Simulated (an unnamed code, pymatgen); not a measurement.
**Powder pattern of InPt5N**

```cif
data_sample
_cell_length_a 3.87459
_cell_length_b 3.87459
_cell_length_c 6.87609
_cell_angle_alpha 90.0000
_cell_angle_beta 90.0000
_cell_angle_gamma 90.0000
_space_group_name_H-M_alt 'P4/mmm'
_space_group_IT_number 123
loop_
_space_group_symop_operation_xyz
  'x,y,z'
  '-x,-y,-z'
  '-y,x,z'
  'y,-x,-z'
  '-x,-y,z'
  'x,y,-z'
  'y,-x,z'
  '-y,x,-z'
  'x,-y,-z'
  '-x,y,z'
  '-y,-x,-z'
  'y,x,z'
  '-x,y,-z'
  'x,-y,z'
  'y,x,-z'
  '-y,-x,z'
loop_
_atom_site_label
_atom_site_type_symbol
_atom_site_fract_x
_atom_site_fract_y
_atom_site_fract_z
_atom_site_occupancy
  Pt1 Pt 0.000000 0.000000 0.000000 1
  Pt2 Pt 0.500000 0.000000 0.69896 1
  In1 In 0.500000 0.500000 0.000000 1
  N1 N 0.000000 0.000000 0.500000 1
```

A made-up structure: cell and coordinates come from a PBEsol relaxation of a made-up starting structure.

Predict the lines for neutrons of λ = 1.594 Å (absorption by In left out), 10° to 85° (lines of intensity 0.5 or more), with isotropic B of 0.4 Å² (Pt), 0.6 Å² (In) and 0.96 Å² (N).

```tsv
2θ (°)	d (Å)	I	hkl
13.312	6.8761	5.3	001
23.741	3.8746	12.3	100
26.808	3.4380	1.4	002
27.314	3.3756	1.2	101
33.824	2.7397	6.8	110
36.109	2.5716	10.8	102
36.498	2.5452	13.4	111
40.697	2.2920	12.9	003
43.675	2.1426	100.0	112
48.585	1.9373	53.7	200
50.607	1.8647	1.5	201
53.919	1.7580	17.3	113
54.769	1.7328	4.9	210
55.244	1.7190	6.4	004
56.356	1.6878	1.5	202
60.957	1.5713	4.1	104
62.005	1.5474	7.9	212
65.186	1.4796	23.1	203
66.370	1.4561	2.2	114
70.837	1.3752	4.3	005
71.155	1.3699	28.2	220
72.774	1.3435	0.8	221
76.209	1.2915	1.4	300
76.609	1.2858	15.1	204
77.554	1.2726	1.0	222
80.851	1.2291	24.2	115
81.155	1.2253	3.4	310
81.549	1.2204	5.1	214
82.478	1.2090	2.5	302
82.710	1.2063	7.3	311
```

The strongest lines are 112 at 43.67°, 200 at 48.59° and 220 at 71.16°. These are simulated lines (pymatgen; kinematic powder neutron diffraction, constant wavelength, bound coherent scattering lengths of natural elements, Lorentz factor 1/(sin² θ cos θ), nuclear scattering alone).

Intensity goes as |F|² × multiplicity × Lorentz factor, with F = Σ b exp(−B s²) × Σ exp 2πi(hx + ky + lz) over the elements, s = sin θ/λ (b in fm):

| hkl | s (Å⁻¹) | Pt: b·T × phase sum | In: b·T × phase sum | N: b·T × phase sum | abs F | m | L | I |
| --- | --- | --- | --- | --- | --- | --- | --- | --- |
| 112 | 0.233 | 9.39 × (4.21) | 3.93 × (1.00) | 8.88 × (1.00) | 52.3 | 8 | 7.8 | 100.0 |
| 002 | 0.145 | 9.52 × (-2.21) | 4.01 × (1.00) | 9.17 × (1.00) | 7.8 | 2 | 19.1 | 1.4 |
| 210 | 0.289 | 9.29 × (1.00) | 3.87 × (-1.00) | 8.64 × (1.00) | 14.1 | 8 | 5.3 | 4.9 |

For 112, |F| is 88 % of what all atoms in phase would give; for 002 it is 13 %.

Measured cost of the runs behind these results (InPt5N), all on 4 threads of Arm Neoverse V1, shared host:

| program | run | level | atoms | k-mesh | cutoff | wall time |
| --- | --- | --- | --- | --- | --- | --- |
| pymatgen | neutron powder pattern | – | – | – | – | 1.5 s |
| unnamed code | cell relaxation | PBEsol | 7 | 7×7×4 | 420 eV | 22 s |

[Logs are printed without paths, hosts, clocks, repeated set-up lines and the standing remarks that a program may print on its own settings, such as how far it seeks lower states.]

[A formula made up here can match a known compound.]
